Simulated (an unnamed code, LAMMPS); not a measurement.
**A faulty run on liquid gamma-butyrolactone at 320 K (180 atoms)**

Program: the unnamed code. The cell: 30 O, 60 C and 90 H.

Input file input.yaml:

```yaml
crystal:
  lattice:
    - [12.3805, 0.0, 0.0]
    - [0.0, 12.3805, 0.0]
    - [0.0, 0.0, 12.3805]
  atoms:
    - { symbol: O, position: [0.25813, 0.91119, 0.45506] }
    - { symbol: C, position: [0.23967, 0.89792, 0.54994] }
    - { symbol: C, position: [0.1318, 0.90479, 0.59784] }
    - { symbol: C, position: [0.1506, 0.86516, 0.70838] }
    - { symbol: C, position: [0.25995, 0.90193, 0.72693] }
    - { symbol: O, position: [0.3138, 0.8801, 0.62791] }
    - { symbol: H, position: [0.10557, 0.98915, 0.58685] }
    - { symbol: H, position: [0.07666, 0.85469, 0.55875] }
    - { symbol: H, position: [0.08915, 0.89328, 0.7676] }
    - { symbol: H, position: [0.15243, 0.77622, 0.71049] }
    - { symbol: H, position: [0.29607, 0.85303, 0.79022] }
    - { symbol: H, position: [0.27574, 0.98724, 0.74632] }
    - { symbol: O, position: [0.8412, 0.10222, 0.01947] }
    - { symbol: C, position: [0.90391, 0.126, 0.94762] }
    - { symbol: C, position: [0.02174, 0.08128, 0.93315] }
    - { symbol: C, position: [0.06647, 0.14855, 0.83863] }
    - { symbol: C, position: [0.96281, 0.18939, 0.78518] }
    - { symbol: O, position: [0.87556, 0.1868, 0.86079] }
    [... 156 atom lines left out ...]
    - { symbol: H, position: [0.63981, 0.13414, 0.9622] }
    - { symbol: H, position: [0.64345, 0.15555, 0.10216] }
    - { symbol: H, position: [0.50555, 0.99407, 0.01392] }
    - { symbol: H, position: [0.44927, 0.10185, 0.09705] }
    - { symbol: H, position: [0.33661, 0.12514, 0.95019] }
    - { symbol: H, position: [0.44109, 0.11572, 0.85496] }
kpoints:
  mp_grid: { grid: [1, 1, 1] }
hamiltonian:
  xc: pbe
  dispersion: d4
scf:
  occupations: { method: fermi_dirac, width: 0.025 }
  eigensolver: { kind: { support_functions: { accuracy: normal } } }
  max_iter: 75
output:
  forces: true
```

The run is started by

```sh
$ dft run input.yaml --threads 8 --pin off --max-ram 15872MiB --backend cpu --events-out ev --progress --plain --runs-dir out
```

The program printed:

```text
Error: YAML parse error: error: line 194 column 47: unknown variant `normal`, expected one of low, medium, high
   --> <input>:194:47
    |
192 | scf:
193 |   occupations: { method: fermi_dirac, width: 0.025 }
194 |   eigensolver: { kind: { support_functions: { accuracy: normal } } }
    |                                               ^ unknown variant `normal`, expected one of low, medium, high
195 |   max_iter: 75
196 | output:
    |
```

Run time: 0.02 s. Hardware: 8 threads of Arm Neoverse V1, shared host; peak memory 0.022 GiB.

Q: Name the fault and the fix.

An unknown accuracy word: support_functions.accuracy = "normal".

The fix is to type low, medium or high.

The program refused it before any cycle.

[Logs are printed without paths, hosts, clocks, repeated set-up lines and the standing remarks that a program may print on its own settings, such as how far it seeks lower states.]

[Hosts, paths, dates, database ids (printed as entryN), source tags and the programs' standing remarks are cut or masked in the printed files.]
